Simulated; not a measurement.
# How settings change the result for liquid tetramethoxysilane at 280 K (105 atoms), part 3 of 3

One fixed geometry of liquid tetramethoxysilane at 280 K (105 atoms) is solved on a ladder of settings. A setting counts as converged where the r.m.s. difference of forces stays under 1 % of the r.m.s. force.

Kohn-Sham DFT, PBE+D3(BJ), PAW (set soft_2), plane waves.

The cell: 20 C, 20 O, 5 Si and 60 H. The network of contacts between molecules at the start is that of the classical potential that made the cell. The density was typed from a rule of thumb and may lie off the real one at this temperature. The Brillouin zone is sampled at Γ only, in a cell whose shortest periodic width is 11 Å.

So far. Step 6 (Cutoff 200 eV): Forces differ from the reference by 649 meV/Å r.m.s., 83 % of their size, far over a tolerance of 1 %; the energy by +1714 meV/atom, the pressure by +3.1 GPa and the gap by -0.16 eV. The setting is coarser than the default on purpose. Step 7 (A run with a doubtful setting): The fault in the input: a lattice typed in bohr (crystal.lattice). The fix is to type the lattice in Å.

### Step 9. What the reference run shows

With the settings judged, the reference run is read for its physics.

Length of the force by element:

```csv
element,coordination,atoms,mean length of the force (eV/Å),spread,least,most
C,all,20,1.80,0.740,0.742,3.01
H,all,60,1.09,0.596,0.163,2.88
O,all,20,0.871,0.486,0.338,1.94
Si,all,5,1.01,0.315,0.612,1.45
```

Intrinsic-atomic-orbital charges by element:

```csv
element,coordination,atoms,mean charge (e),spread,least,most
C,all,20,-0.304,0.019,-0.341,-0.263
H,all,60,0.175,0.0148,0.145,0.209
O,all,20,-0.654,0.0065,-0.669,-0.642
Si,all,5,1.73,0.0094,1.72,1.74
```

States in the cell by windows of 1 eV, zero at the Fermi level; the larger projections on atomic orbitals stand beside the total:

```csv
from (eV),to (eV),total,O p,C p,H s,C s
-18,-14,0.0,0.0,0.0,0.0,0.0
-14,-13,23.6,4.0,0.7,6.7,9.2
-13,-12,16.4,2.5,0.5,4.8,6.4
-12,-10,0.0,0.0,0.0,0.0,0.0
-10,-9,10.0,3.8,2.6,1.4,0.4
-9,-8,28.8,12.0,9.6,3.9,0.3
-8,-7,38.8,11.7,17.4,8.1,0.1
-7,-6,42.3,12.4,19.4,8.9,0.1
-6,-5,0.1,0.0,0.0,0.0,0.0
-5,-4,17.5,9.2,3.1,3.5,0.0
-4,-3,42.7,27.0,5.8,7.3,0.0
-3,-2,19.8,15.3,1.5,2.6,0.0
-2,2,0.0,0.0,0.0,0.0,0.0
2,3,2.0,0.0,0.1,0.8,0.4
3,4,17.6,0.7,3.1,4.1,1.8
4,5,22.5,0.9,3.9,5.1,1.8
```

The curve was stored every 0.10 eV, coarse against its broadening of 0.08 eV, so these counts are rough.

Between -23 and -18 eV lie 40 more states.

The levels nearest the highest filled one (over half full), pooled over k-points and spins:

```csv
level less the highest filled one (eV),occupation
-0.189,2
-0.149,2
-0.116,2
-0.0603,2
-0.0372,2
0,2
5.14,0
5.81,0
5.86,0
5.92,0
6.00,0
6.03,0
```

Valence density in the ac plane at fractional y = 0.476, with atoms of Si and O and H and C within 0.2 Å of it. It is the smooth field of the valence electrons, not physical close to the nuclei.

Ten steps, logarithmic in the rise over the least value, from '_' (0.0 e/Å³) to '@' (6.5 e/Å³), each cell a mean:
```
..______..________..--**@@@@@@++--........____________......
--::________________::++##%%##++--::--====::..____....::--==
==::..______________..--==++++====++**%%##++--..__....::--++
--..____________......::----::::==**%%@@@@##--..______..::--
..__________..::::::::::--==--::--++##%%%%**--..________....
____________::==++==--::--====------==++==--::..____________
__________..--++##++--::------::::....::......______________
____________::==++==::....::....____________________________
..__________....::....__________________________________....
--::..____________________________________________..::::----
++--::..__________________________......__________::--==++**
**==--::....::::::..____________..::::::..________::==****##
++==--------======::..________..::----::..________::==**####
==--------==++++==--..______..::::::::..__________..==**##**
::::--------==++==::..____..::----::....__________..--++++==
..::--====------::..______..::--::....______________..::::::
..--**##**++--::..__________......__________________________
::**%%@@%%**--::..__________________________________________
::**%%@@%%**==--::..________________________________________
..--**####****++++--..__________________________......______
__..--++**######**==..__________________________......______
__..--++####**++==::............__________________..________
__..--++**++==--::....::======::..__________________________
____..------....____::++##%%##==::..________________________
```
Columns run along a (10.7 Å), rows up along c (10.7 Å). Atoms in or near the plane, at fractional coordinates: Si at (0.50, 0.83), O at (0.65, 0.84), O at (0.44, 0.97), H at (0.27, 0.71), C at (0.96, 0.49), O at (0.11, 0.24), C at (0.18, 0.13), H at (0.13, 0.06).

Electrostatic potential energy in the ac plane at fractional y = 0.476, with atoms of Si and O and H and C within 0.2 Å of it. With pseudopotentials it is smooth inside the atoms' cores, unlike the true potential.

Ten even steps from '0' (-43 eV) to '9' (5 eV), each cell a mean:
```
999999999997101799999999999999
899999999998423788999999999998
699999999999852137634899999984
899999999998720004200599999998
999999999998730015422799999999
999999987899875457888999999999
999999941699998889999999999999
999999975899999999999999999999
999999999999999999999999999999
999999999999999999999999999999
799999999999999999999999999865
489999999999999999899999998400
488887889999999999899999998400
788643578999999999999999998535
987400168999999999999999998558
998510268999999899999999999999
997456789999999999999999999999
972017899999999999999999999999
982006899999999999999999999999
997532367999999999999999999999
999720035899999999999999999999
999631268999999999999999999999
998527899999989999999999999999
999889999998424999999999999999
```
Columns run along a (10.7 Å; values clipped at the 3rd and 97th percentile), rows up along c (10.7 Å). Atoms in or near the plane, at fractional coordinates: Si at (0.50, 0.83), O at (0.65, 0.84), O at (0.44, 0.97), H at (0.27, 0.71), C at (0.96, 0.49), O at (0.11, 0.24), C at (0.18, 0.13), H at (0.13, 0.06).

Mean intrinsic-atomic-orbital charges: C -0.30, H +0.18, O -0.65, Si +1.73 e. The largest share in the top eV of filled states is O p (74 % of the projected weight), and in the lowest eV of empty states H s (40 % of the projected weight).

### Step 10. Local order

Bonds and neighbours are counted at the geometry of the runs.

Density 1.03 g/cm³, 11.69 Å³ an atom.

g(r), total and by pair (bins of 0.2 Å):

```csv
r (Å),total,H-H,H-C,H-O,H-Si,C-C,C-O
1.00,2.89,0.00,13.25,0.00,0.00,0.00,0.00
1.20,1.59,0.00,7.30,0.00,0.00,0.00,0.00
1.40,0.87,0.00,0.00,0.00,0.00,0.00,11.99
1.60,0.84,0.59,0.00,0.00,0.00,0.00,0.00
1.80,1.45,4.43,0.00,0.00,0.00,0.00,0.00
2.00,1.01,0.15,0.00,4.42,0.00,0.00,0.00
2.20,0.40,0.32,0.00,1.33,0.00,0.00,0.00
2.40,0.26,0.52,0.00,0.41,0.00,0.00,0.00
2.60,0.92,0.47,0.06,0.85,1.38,0.00,0.00
2.80,0.94,0.56,0.31,1.29,4.11,0.00,0.74
3.00,0.84,0.78,0.59,1.10,1.82,0.00,1.64
3.20,0.73,0.58,0.95,0.75,0.80,0.00,1.66
3.40,0.81,0.90,0.95,0.61,1.10,0.41,1.37
3.60,0.98,1.08,0.87,0.88,2.69,0.76,1.02
3.80,1.07,0.94,1.30,1.03,0.79,2.02,1.61
4.00,1.30,1.26,1.69,1.38,0.72,1.67,1.69
4.20,1.18,1.21,1.19,1.52,0.83,2.06,0.41
4.40,1.21,1.25,1.38,1.14,0.68,2.90,0.81
4.60,1.15,1.19,1.23,1.07,1.00,2.17,0.64
4.80,1.21,1.26,1.60,0.99,0.50,1.06,0.69
5.00,0.98,0.96,1.17,0.91,1.11,0.88,0.98
5.20,0.94,0.97,1.03,0.81,1.02,0.54,1.05
```

Bonds by pair of elements; cutoffs follow the first minimum of g(r), held within bounds set by covalent radii, and pairs that aren't listed don't count as bonded:

```csv
pair A-B,cutoff (Å),bonds,mean length (Å),spread (Å),shortest (Å),B about A,A about B
H-C,1.34,60,1.09,0.033,1.03,1,3
C-O,1.73,20,1.43,0.016,1.39,1,1
O-Si,2.08,20,1.65,0.016,1.61,1,4
```

How many atoms have how many bonded neighbours:

```csv
element,mean,1,2,4
C,4,0,0,20
H,1,60,0,0
O,2,0,20,0
Si,4,0,0,5
```

Bond angles, per cent of each kind in bins of 5°:

```csv
angle (°),H-C-O,H-C-H,O-Si-O,C-O-Si
95–100,0.0,1.7,0.0,0.0
100–105,15.0,18.3,6.7,0.0
105–110,43.3,31.7,60.0,0.0
110–115,30.0,36.7,33.3,40.0
115–120,11.7,11.7,0.0,55.0
120–125,0.0,0.0,0.0,0.0
125–130,0.0,0.0,0.0,5.0
```

Bond angles (no mean is given where the spread exceeds 20°):

```csv
angle,count,mean (°),spread (°)
H-C-O,60,110,4.2
H-C-H,60,109,4.3
O-Si-O,30,109,2.5
C-O-Si,20,116,3.6
```

Counting bonds as in the table, all C atoms have 4, all H atoms have 1, all O atoms have 2 and all Si atoms have 4 bonded neighbours. The H-C-O angle averages 110° with a spread of 4°.

Local excerpt of 12 atoms (numbers count through the whole input) about C9, which bears the longest force; x, y, z are measured from there.

```csv
atom,x,y,z,distance (Å),bonds,intrinsic-atomic-orbital charge (e),Fx,Fy,Fz (eV/Å)
C9,0.00,0.00,0.00,0.00,4,-0.28,0.24,2.46,1.71
H20,-0.64,-0.63,-0.57,1.06,1,0.19,-0.92,-0.11,-0.88
H19,0.40,-0.67,0.76,1.09,1,0.17,0.61,0.20,0.25
H21,-0.51,0.91,0.53,1.17,1,0.14,0.12,-2.06,-0.62
O8,1.05,0.64,-0.77,1.45,2,-0.66,-0.17,-0.63,-0.60
Si3,0.40,1.69,-1.88,2.56,4,1.73,-0.35,-0.29,-0.41
O4,-0.95,0.96,-2.52,2.86,2,-0.65,1.34,-0.75,1.15
H80,-2.64,1.54,-0.05,3.06,1,0.17,-1.18,-0.46,0.03
H39,0.89,0.42,3.04,3.20,1,0.17,-0.58,0.22,-0.15
H34,0.27,-2.50,2.07,3.25,1,0.16,-0.15,0.30,-0.05
O2,-0.02,3.08,-1.15,3.29,2,-0.65,0.07,0.59,0.21
H97,-0.98,3.01,1.04,3.33,1,0.17,-0.87,-0.20,1.06
```

The column of bonds counts only the pairs H-C within 1.34 Å, C-O within 1.73 Å, O-Si within 2.08 Å; other neighbours, such as metal atoms beside each other in a compound, aren't counted, and periodic images can show an atom twice.

### Step 11. What came out

| Property | Result |
| --- | --- |
| free energy per atom | -195.3869 eV/atom |
| pressure | 1.711 GPa |
| r.m.s. force component | 0.7854 eV/Å |
| gap (highest filled to lowest empty level) | 5.136 eV |
| wall time of the 6 DFT runs | 3.7 min |

In words: No finished run tests a higher cutoff or a denser k-mesh on its own, so convergence there is open. Of the numerical variants, cutoff 200 eV (83 %) lies over 1 %. Among the changes of functional, dispersion, potentials or spin set against this reference, functional HSE06+D3(BJ) moves the forces most, by 200 meV/Å r.m.s. (26 %). The gap changes by +1.54 eV with HSE06 (besides, the parameters of the dispersion term change with the functional).

Between filled and empty levels lie 5.14 eV (at Γ alone); a semilocal functional tends to put such gaps too low. In a disordered cell it changes from sample to sample and from frame to frame. Counting bonds as in the table, all C atoms have 4, all H atoms have 1, all O atoms have 2 and all Si atoms have 4 bonded neighbours.

Caveats: The force components of 0.79 eV/Å r.m.s. reflect the temperature of the frame as well as the gap between the generating potential and DFT, above all in bond lengths inside molecules. The pressure of 1.7 GPa is that of one thermal frame, in which the classical model's bond lengths enter as well as the volume, without the kinetic term and with the strain of bonds inside molecules.

Wall times in the study that this comes from, which may hold more runs than are used here (SiH12C4O4, 105 atoms, k-mesh 1×1×1), all on 4 threads of Arm Neoverse V2, shared host:

| run | level | cutoff | runs | wall time |
| --- | --- | --- | --- | --- |
| SCF and DOS | PBE+D3(BJ) | 420 eV | 2 | 11 to 12 s each |
| SCF and DOS | revPBE+D3(BJ) | 420 eV | 1 | 10 s |
| SCF and DOS | HSE06+D3(BJ) | 420 eV | 1 | 2.1 min |
| SCF and DOS (altered settings) | PBE+D3(BJ) | 200 eV | 1 | 4.7 s |
| SCF (altered settings) | PBE+D3(BJ) | 420 eV | 1 | 60 s |

[Logs are printed without paths, hosts, clocks, repeated set-up lines and the standing remarks that a program may print on its own settings, such as how far it seeks lower states.]

[Hosts, paths, dates, database ids (printed as entryN), source tags and the programs' standing remarks are cut or masked in the printed files.]
